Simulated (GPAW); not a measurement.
# Calculated records

## Mo2COS MXene monolayer in an electric field

The cell holds 5 atoms: 1 S, 2 Mo, 1 C and 1 O. Cell: a = 3.150 Å, b = 3.150 Å, c = 18.965 Å, α = 90.0°, β = 90.0°, γ = 120.0°. Vacuum lies along c.

```xyz
5
Lattice="3.1500 0.0000 0.0000 -1.5750 2.7280 0.0000 0.0000 0.0000 18.9645" Properties=species:S:1:pos:R:3
S     0.0000    1.8186    7.0000
Mo    1.5750    0.9093    8.6656
C     0.0000    0.0000    9.7766
Mo    0.0000    1.8186   10.8742
O     1.5750    0.9093   11.9645
```

```yaml
method: GPAW, PAW setups; slab in vacuum (and 2 further levels or steps)
program: GPAW 26.7.0
settings_of_one_run: mode pw, cutoff 500 eV, PBE, k mesh (12, 12), fermi-dirac smearing, smearing width 0.05 eV, nbands 160, dipole on, probe 4.8 Å, vac 7 Å
cost: 10 runs, 30 min in all on 1 thread of AMD EPYC 7R13 (Zen 3), shared host (the runs of this entry)
notes: This run has no spin polarisation, although Mo can carry a moment. The relaxation of atoms and cell ran in a fully periodic cell without the dipole layer, so the atoms of this polar layer felt a small spurious field. The layer’s cell and atoms come from the relaxation; spin-orbit coupling and temperature are left out.
work_function_upper_and_lower_face: 6.216 and 5.262 eV
dipole_along_the_normal: -0.0451 e Å
induced_dipole_per_field: 0.308 e Å per V/Å
out_of_plane_polarisability_per_area_alpha_eps_0_a: 6.49 Å
```

The field induces 0.308 e Å per V/Å, a polarisable thickness α/(ε0 A) of 6.49 Å beside 4.96 Å between the outermost nuclei. A perfect conductor would give the distance between its two image planes; a dielectric of thickness t gives t(1 - 1/ε). The two faces differ by 0.95 eV, the step that the slab's dipole makes (e p/(ε0 A) gives 0.95 eV), so the dipole layer is needed.

[Logs are printed without paths, hosts, clocks, repeated set-up lines and the standing remarks that a program may print on its own settings, such as how far it seeks lower states.]

[Hosts, paths, dates, database ids (printed as entryN), source tags and the programs' standing remarks are cut or masked in the printed files.]
